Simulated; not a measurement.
**Quasiparticle gap of Ge3H2 (hydrogen-terminated (110) film, 3 layers)**

Aim: the quasiparticle gap of Ge3H2 (hydrogen-terminated (110) film, 3 layers), starting from PBEsol.

Calculated with an electronic-structure code; PBEsol, then G0W0 on it, plane waves, PAW.

This is a report of a sequence of runs, with most program output left out.

## Step 1: The starting structure

The cell holds 10 atoms: 6 Ge and 4 H. Its edges and angles: a = 4.001 Å, b = 5.658 Å, c = 36.100 Å, α = 90.0°, β = 90.0°, γ = 90.0°. It derives from Ge. Vacuum lies along c.

The structure was relaxed with PBEsol (ions only). The runs that relaxed it are not among those shown. The Coulomb interaction is cut off across the vacuum.

## Step 2: Bands along the symmetry lines

The cheap functional maps the bands first; the places of the edges decide which points the dearer methods must see.

This step: DFT, PBEsol, plane waves, PAW; PAW set soft_1.

File input.yaml:

```yaml
crystal:
  lattice:
    - [4.000810168, 0.0, 0.0]
    - [0.0, 5.658, 0.0]
    - [0.0, 0.0, 36.1]
  atoms:
    - { symbol: Ge, position: [0.0, 0.0028933732, 0.4454476019] }
    - { symbol: Ge, position: [0.0, 0.7498390327, 0.5] }
    - { symbol: Ge, position: [0.5, 0.5001609673, 0.5] }
    - { symbol: Ge, position: [0.5, 0.2471066268, 0.4454476019] }
    - { symbol: Ge, position: [0.0, 0.0028933732, 0.5545523981] }
    - { symbol: Ge, position: [0.5, 0.2471066268, 0.5545523981] }
    - { symbol: H, position: [0.0, 0.8434685722, 0.4104954559] }
    - { symbol: H, position: [0.5, 0.4065314278, 0.4104954559] }
    - { symbol: H, position: [0.0, 0.8434685722, 0.5895045441] }
    - { symbol: H, position: [0.5, 0.4065314278, 0.5895045441] }
  periodic: [true, true, false]
kpoints:
  mp_grid: { grid: [6, 4, 1] }
  band_path:
    path: [[0, 0, 0], [0.5, 0, 0], [0.5, 0.5, 0], [0, 0.5, 0], [0, 0, 0]]
    npoints: 10
hamiltonian:
  xc: pbesol
  pseudopotentials: { kind: paw, paw: { folder: soft_1 }, xc_functional: pbe }
scf:
  occupations: { method: fermi_dirac, width: 0.02 }
  n_extra_bands: 7
output:
  eigenvalues: true
  write_density: true
  write_potential: true
  elf: true
  volumetric_format: npy
```

The run is started by

```sh
$ dft run input.yaml --threads 3 --pin off --max-ram 92160MiB --backend cuda --events-out ev --progress --plain --runs-dir out --devices 1 --max-vram 13GiB
```

Run time: 20 s. Hardware: 1 × NVIDIA H100 80GB HBM3 (shared by 6 runs) with 3 threads of AMD EPYC 7R13 (Zen 3), shared host; peak memory 1.2 GiB; 24 s of CPU time.

Numbers from this step:

```yaml
filled_bands: 44
gap: 1.141 eV
valence_top_at: Γ
conduction_bottom_at: Y
least_direct_gap: 1.460 eV
cell_height: 36.1 Å
thickness_between_outer_atoms: 6.462 Å
ionisation_potential_top_face: 4.503 eV
electron_affinity_top_face: 3.361 eV
```

The gap is indirect, with the least direct gap 0.32 eV higher.

Electronic bands along the path, in eV, zero at the top of the highest nominally filled band:

| point | band 41 | band 42 | band 43 | band 44 | band 45 | band 46 | band 47 | band 48 |
| --- | --- | --- | --- | --- | --- | --- | --- | --- |
| Γ | -1.40 | -1.14 | -1.09 | 0.00 | 1.46 | 1.85 | 2.28 | 2.55 |
| halfway | -2.77 | -2.32 | -1.67 | -1.53 | 1.96 | 2.42 | 2.98 | 3.01 |
| X | -3.09 | -3.09 | -2.11 | -2.11 | 1.85 | 1.85 | 2.36 | 2.36 |
| halfway | -2.32 | -2.32 | -2.26 | -2.26 | 1.99 | 1.99 | 2.80 | 2.80 |
| S | -2.33 | -2.33 | -1.90 | -1.90 | 2.17 | 2.17 | 3.86 | 3.86 |
| halfway | -2.49 | -1.78 | -1.74 | -1.39 | 2.28 | 2.61 | 3.34 | 3.86 |
| Y | -1.44 | -1.34 | -1.18 | -1.07 | 1.14 | 1.59 | 1.90 | 3.12 |
| halfway | -1.52 | -1.21 | -1.10 | -0.51 | 1.44 | 1.61 | 1.83 | 2.92 |
| Γ | -1.40 | -1.14 | -1.09 | 0.00 | 1.46 | 1.85 | 2.28 | 2.55 |

Electrostatic potential energy in the cb plane at fractional x = 0.000, with atoms of Ge and H within 0.2 Å of it. With pseudopotentials it is smooth inside the atoms' cores, unlike the true potential.

Ten even steps from '0' (-27 eV) to '9' (0 eV), each cell a mean:
```
99999999999999999998750010277677401103689999
99999999999999999996013001552114630023038999
99999999999999999996017656620100576674038999
99999999999999999998778888710110588898689999
99999999999999999999999999720001689999999999
99999999999999999999999999862114799999999999
99999999999999999999999999987678999999999999
99999999999999999999999999999899999999999999
99999999999999999999999999999999999999999999
99999999999999999999999999999999999999999999
99999999999999999999999999999999999999999999
99999999999999999999998778899999987788999999
99999999999999999999985223789999752247899999
99999999999999999999861000379998500004899999
99999999999999999999850110178888401102799999
```
Columns run along c (16.0 Å, from fractional 0.21 to 0.65 of the cell; values clipped at the 3rd and 97th percentile), rows up along b (5.7 Å). Atoms in or near the plane, at fractional coordinates: Ge at (0.45, 0.00), Ge at (0.50, 0.75), Ge at (0.55, 0.00), H at (0.41, 0.84), H at (0.59, 0.84).

ELF in the cb plane at fractional x = 0.000, with atoms of Ge and H within 0.2 Å of it. It is the smooth field of the valence electrons, not physical close to the nuclei.

Values in units of 1e-1, 8 rows by 16 columns, each cell a mean:
```
 0.0  0.0  0.0  0.0  0.0  1.9  8.6  9.5  3.8  5.1  5.3  6.4  3.3  6.4  9.7  6.2
 0.0  0.0  0.0  0.0  0.0  2.5  9.5 10.0  6.1  6.1  3.2  4.5  5.2  8.5 10.0  7.5
 0.0  0.0  0.0  0.0  0.0  0.4  4.5  7.1  2.4  3.5  3.2  3.8  2.3  4.6  6.9  2.3
 0.0  0.0  0.0  0.0  0.0  0.0  0.1  0.2  0.1  1.4  4.1  3.3  0.5  0.1  0.2  0.0
 0.0  0.0  0.0  0.0  0.0  0.0  0.0  0.1  0.2  0.3  1.2  0.8  0.3  0.2  0.0  0.0
 0.0  0.0  0.0  0.0  0.0  0.0  0.0  0.5  2.3  1.4  0.2  0.4  2.2  1.6  0.2  0.0
 0.0  0.0  0.0  0.0  0.0  0.0  0.2  2.0  4.4  3.8  0.7  1.8  4.4  3.9  0.8  0.0
 0.0  0.0  0.0  0.0  0.0  0.2  2.4  4.8  3.1  3.6  3.2  4.2  3.1  3.6  4.4  1.1
```
Columns run along c (16.0 Å, from fractional 0.21 to 0.65 of the cell), rows up along b (5.7 Å). Atoms in or near the plane, at fractional coordinates: Ge at (0.45, 0.00), Ge at (0.50, 0.75), Ge at (0.55, 0.00), H at (0.41, 0.84), H at (0.59, 0.84).

## Step 3: One-shot GW

Now the one-shot GW correction: screening in the RPA, then the self-energy of the levels asked for. This step takes PAW set soft_1 files.

This step: G0W0 on PBEsol, plane waves, PAW; PAW set soft_1.

input.yaml, the sections that differ from step 2:

```yaml
kpoints:
  mp_grid: { grid: [4, 4, 1] }
scf:
  occupations: { method: fixed }
  convergence: { dr2_threshold: 1.0e-10 }
gw:
  n_empty_bands: 1205
  ecut_chi: 75.0
  qp_bands: [v3, c3]
  qp_kpoints: band_edges
  screening: { model: contour_deformation }
# crystal, hamiltonian: as in step 2
# output: removed
```

Run time: 97 s. Hardware: 1 × NVIDIA H100 80GB HBM3 (shared by 6 runs) with 3 threads; peak memory 6.7 GiB; 2.6 min of CPU time.

Numbers from this step:

* bands summed: 1249
* plane waves in the screening matrix: 1165
* q-points in the mesh: 16
* G0W0 gap on the mesh: 2.207 eV
* k of the valence top: 0, 0, 0
* k of the conduction bottom: 0, -0.5, 0
* starting gap on the mesh: 1.134 eV
* Z at the valence top: 0.7460
* Z at the conduction bottom: 0.7546
* least direct G0W0 gap on the computed points: 2.349 eV

The gap on the mesh goes from 1.13 eV to 2.21 eV, a correction of +1.07 eV. Between the two edge states, bare exchange in place of the xc potential would open the gap by 5.24 eV, and correlation takes back 4.16 eV.

Limits: finite bands, cutoff and mesh; coarse mesh for a sheet; no spin-orbit coupling. v1 is the top filled band, c1 the lowest empty one. Levels before and after the correction, in eV, zero at the valence-band top of each column:

```
           conduction bottom  valence top
Kohn-Sham               1.13         0.00
     G0W0               2.21         0.00
```

|  | level | occupation | energy (eV) |
| --- | --- | --- | --- |
| Kohn-Sham | Γ v3 | 2 | -1.143 |
| Kohn-Sham | Γ v2 | 2 | -1.093 |
| Kohn-Sham | Γ v1 | 2 | 0.000 |
| Kohn-Sham | Γ c1 | 0 | 1.453 |
| Kohn-Sham | Γ c2 | 0 | 1.842 |
| Kohn-Sham | Γ c3 | 0 | 2.275 |
| Kohn-Sham | (0 -0.5 0) v3 | 2 | -1.343 |
| Kohn-Sham | (0 -0.5 0) v2 | 2 | -1.181 |
| Kohn-Sham | (0 -0.5 0) v1 | 2 | -1.069 |
| Kohn-Sham | (0 -0.5 0) c1 | 0 | 1.134 |
| Kohn-Sham | (0 -0.5 0) c2 | 0 | 1.582 |
| Kohn-Sham | (0 -0.5 0) c3 | 0 | 1.889 |
| G0W0 | Γ v3 | 2 | -1.232 |
| G0W0 | Γ v2 | 2 | -1.162 |
| G0W0 | Γ v1 | 2 | 0.000 |
| G0W0 | Γ c1 | 0 | 2.349 |
| G0W0 | Γ c2 | 0 | 3.091 |
| G0W0 | Γ c3 | 0 | 3.336 |
| G0W0 | (0 -0.5 0) v3 | 2 | -1.381 |
| G0W0 | (0 -0.5 0) v2 | 2 | -1.243 |
| G0W0 | (0 -0.5 0) v1 | 2 | -1.151 |
| G0W0 | (0 -0.5 0) c1 | 0 | 2.207 |
| G0W0 | (0 -0.5 0) c2 | 0 | 2.556 |
| G0W0 | (0 -0.5 0) c3 | 0 | 2.839 |

How the two edges are built up, in eV (the quasiparticle level is the starting level plus Σx plus Σc less Vxc):

```
 run               edge  start      Σx     Σc     Vxc     Z     QP
G0W0        valence top  -4.49  -15.57   0.82  -14.27  0.75  -4.96
G0W0  conduction bottom  -3.35   -9.13  -3.34  -13.06  0.75  -2.75
```

## Step 4: What spin-orbit coupling does to the gap

Spin-orbit coupling can split or shift the edges; a non-collinear run measures by how much.

This step: DFT, PBEsol with spin-orbit coupling, plane waves, PAW; PAW set soft_1.

Edit input.yaml of step 3 so:

```diff
@@ -18,14 +18,16 @@
 kpoints:
-  mp_grid: { grid: [4, 4, 1] }
+  mp_grid: { grid: [6, 4, 1] }
+  band_path:
+    path: [[0.0, 0.0, 0.0], [0.5, 0.0, 0.0], [0.5, 0.5, 0.0], [0.0, 0.5, 0.0]]
+    npoints: 1
 hamiltonian:
   xc: pbesol
-  pseudopotentials: { kind: paw, paw: { folder: soft_1 }, xc_functional: pbe }
+  pseudopotentials: { kind: paw_fr, paw: { folder: soft_1 }, xc_functional: pbe }
 scf:
-  occupations: { method: fixed }
-  convergence: { dr2_threshold: 1.0e-10 }
-gw:
-  n_empty_bands: 1205
-  ecut_chi: 75.0
-  qp_bands: [v3, c3]
-  qp_kpoints: band_edges
-  screening: { model: contour_deformation }
+  occupations: { method: fermi_dirac, width: 0.02 }
+  n_extra_bands: 14
+magnetization:
+  noncollinear: true
+  spin_orbit: true
+output:
+  eigenvalues: true
```

The job ended after 14 s (1 × NVIDIA H100 80GB HBM3 (shared by 6 runs) with 3 threads; peak memory 1.3 GiB).

Numbers from this step:

| Item | Value |
| --- | --- |
| gap | 1.135 eV |
| valence top at | Γ |
| conduction bottom at | Y |
| least direct gap | 1.454 eV |
| cell height | 36.1 Å |
| thickness between outer atoms | 6.462 Å |
| ionisation potential (top face) | 4.495 eV |
| electron affinity (top face) | 3.360 eV |

The gap stands −0.01 eV against PBEsol.

With spin-orbit coupling the PBEsol gap goes from 1.141 eV to 1.135 eV, a change of −0.006 eV, read at the same corners and edge points and on the mesh. Added to the G0W0 gap, 2.207 eV, it gives 2.201 eV.

## Step 5: Summary of results

```
PBEsol gap                 : 1.14 eV, indirect
G0W0 gap on the mesh       : 2.21 eV, from k = Γ to k = (0.000, -0.500, 0.000)
with the spin-orbit change : 2.20 eV
GW settings                : 4×4×1 mesh, 1205 empty bands, screening to 75 eV, PAW set soft_1 files
known limits               : not at the basis limit; coarse mesh for a sheet
```

**Reading.** G0W0 changes the gap by +1.07 eV, from 1.13 eV to 2.21 eV on the mesh: the valence edge shifts by −0.47 eV and the conduction edge by +0.60 eV on the run's own scale; in a sheet such absolute shifts are far from their band limit. Z is 0.75 and 0.75 at the edges, as usual for well-defined quasiparticles. The GW step took 97 s, about 4.9 times the 20 s of the PBEsol step. The run is at finite bands, cutoff and mesh; with a second rung (531 bands and 41 eV gave 2.09 eV, 1249 bands and 75 eV 2.21 eV), a line in one over the bands estimates the limit at 2.29 eV on this mesh. In a film the band edges may be surface states, so its gap need not approach the bulk's. At these cutoffs the gaps of films stand short of the band limit, often by tenths of an eV, while the trend with thickness is less touched. The mesh in the plane is coarse for a sheet; gap and any exciton binding can still move on denser ones.

[Paths, hosts, dates, memory and timing lines, banners, echoed tables and standing remarks are left out of the program output.]

[Logs are printed without paths, hosts, clocks, repeated set-up lines and the standing remarks that a program may print on its own settings, such as how far it seeks lower states.]

[Runs of the session that timed out or met a known fault of the program may be left out.]

[Cells called generated may have been cut or substituted from an entry of the Crystallography Open Database or the Materials Project.]

[Hosts, paths, dates, database ids (printed as entryN), source tags and the programs' standing remarks are cut or masked in the printed files.]
